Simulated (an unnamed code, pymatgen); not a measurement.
**Powder patterns of Cd₃Cu with pymatgen**

Wanted: positions, intensities and indices of the lines of Cd3Cu. The structure is made up (other elements in a known structure type) and was relaxed with DFT (PBE) in that symmetry; it need not be stable.

Library: pymatgen 2026.9.24; kinematic powder X-ray diffraction, neutral independent atoms without anomalous dispersion, Lorentz-polarisation factor of an unpolarised beam without monochromator.

## Run 1: Mo Kα (mean) X-rays, λ = 0.71073 Å

POSCAR:

```
sample
1.0
    4.2615195700     0.0000000000     0.0000000000
    0.0000000000     4.2615195700     0.0000000000
    0.0000000000     0.0000000000     4.2615195700
Cd Cu
3 1
Direct
0.50000000 0.50000000 0.00000000
0.50000000 0.00000000 0.50000000
0.00000000 0.50000000 0.50000000
0.00000000 0.00000000 0.00000000
```

Contents of run.py:

```python
from pymatgen.analysis.diffraction.xrd import XRDCalculator
from pymatgen.core import Structure

s = Structure.from_file("POSCAR")
print(s.composition.formula, "|", len(s), "sites | density %.3f g/cm^3" % s.density)
calc = XRDCalculator(wavelength="MoKa")
pat = calc.get_pattern(s, two_theta_range=(1, 55))
print("2theta      d       I   hkl x multiplicity")
for tt, d, i, hkls in zip(pat.x, pat.d_hkls, pat.y, pat.hkls):
    if i >= 1:
        print("%7.3f %7.4f %7.2f  " % (tt, d, i) + " ".join("(" + " ".join(map(str, h["hkl"])) + ")x%d" % h["multiplicity"] for h in hkls))
```

```console
$ python run.py
```

```text
Cd3 Cu1 | 4 sites | density 8.599 g/cm^3
2theta      d       I   hkl x multiplicity
  9.567  4.2615    3.53  (1 0 0)x6
 13.545  3.0133    3.05  (1 1 0)x12
 16.609  2.4604  100.00  (1 1 1)x8
 19.201  2.1308   50.40  (2 0 0)x6
 21.493  1.9058    1.79  (2 1 0)x24
 23.573  1.7398    1.38  (2 1 1)x24
 27.285  1.5067   35.20  (2 2 0)x12
 32.111  1.2849   41.55  (3 1 1)x24
 33.581  1.2302   11.94  (2 2 2)x8
 38.970  1.0654    5.39  (4 0 0)x6
 42.629  0.9777   15.71  (3 3 1)x24
 43.793  0.9529   14.26  (4 2 0)x24
 48.224  0.8699   10.05  (4 2 2)x24
 51.355  0.8201   10.63  (5 1 1)x24 (3 3 3)x8
```

Time and hardware: 1.8 s on 4 threads of Intel(R) Xeon(R) Platinum 8259CL CPU @ 2.50GHz (Skylake/Cascade Lake), on a shared host, peak memory 0.17 GiB.

14 lines are printed; the strongest is 111 at 16.61° (d = 2.460 Å).

## Run 2: Cu Kα1 X-rays, λ = 1.54056 Å

File run.py:

```python
from pymatgen.analysis.diffraction.xrd import XRDCalculator
from pymatgen.core import Lattice, Structure

s = Structure.from_spacegroup(
    "Pm-3m", Lattice.cubic(4.26152),
    ["Cd", "Cu"],
    [[0.5, 0.5, 0],
     [0, 0, 0]], tol=1e-3)
print(s.composition.formula, "|", len(s), "sites | density %.3f g/cm^3" % s.density)
calc = XRDCalculator(wavelength="CuKa1")
pat = calc.get_pattern(s, two_theta_range=(5, 110))
from math import pi
print("  2theta        Q        d        I  hkl")
for tt, d, i, hkls in zip(pat.x, pat.d_hkls, pat.y, pat.hkls):
    if i >= 0.5:
        print(f"{tt:8.3f} {2 * pi / d:8.4f} {d:8.4f} {i:8.2f}  " + " ".join("(" + " ".join(map(str, h["hkl"])) + ")x%d" % h["multiplicity"] for h in hkls))
```

```console
$ python run.py
```

```text
Cd3 Cu1 | 4 sites | density 8.599 g/cm^3
  2theta        Q        d        I  hkl
  20.827   1.4744   4.2615     3.80  (1 0 0)x6
  29.621   2.0851   3.0133     3.16  (1 1 0)x12
  36.489   2.5537   2.4604   100.00  (1 1 1)x8
  42.385   2.9488   2.1308    48.70  (2 0 0)x6
  47.679   3.2969   1.9058     1.67  (2 1 0)x24
  52.559   3.6115   1.7398     1.25  (2 1 1)x24
  61.494   4.1702   1.5067    30.53  (2 2 0)x12
  65.675   4.4232   1.4205     0.81  (3 0 0)x6 (2 2 1)x24
  69.722   4.6625   1.3476     0.55  (3 1 0)x24
  73.666   4.8900   1.2849    35.05  (3 1 1)x24
  77.533   5.1075   1.2302    10.13  (2 2 2)x8
  85.112   5.5167   1.1389     0.70  (3 2 1)x48
  92.607   5.8976   1.0654     5.14  (4 0 0)x6
  96.363   6.0791   1.0336     0.60  (4 1 0)x24 (3 2 2)x24
 103.976   6.4268   0.9777    18.25  (3 3 1)x24
 107.870   6.5937   0.9529    18.08  (4 2 0)x24
```

Time and hardware: 1.6 s on 4 threads of Intel(R) Xeon(R) Platinum 8259CL CPU @ 2.50GHz (Skylake/Cascade Lake), on a shared host, peak memory 0.17 GiB.

16 lines are printed; the strongest is 111 at 36.49° (d = 2.460 Å).

**Reading.** The cell of run 1 is cubic, Pm-3m. In the true structure no condition holds for general hkl: the lattice is primitive. The space group sets no further condition on zones or rows. Absences alone leave P23, Pm-3, P432, P-43m and Pm-3m; intensities must choose among them.

[Logs are printed without paths, hosts, clocks, repeated set-up lines and the standing remarks that a program may print on its own settings, such as how far it seeks lower states.]

[A formula made up here can match a known compound.]
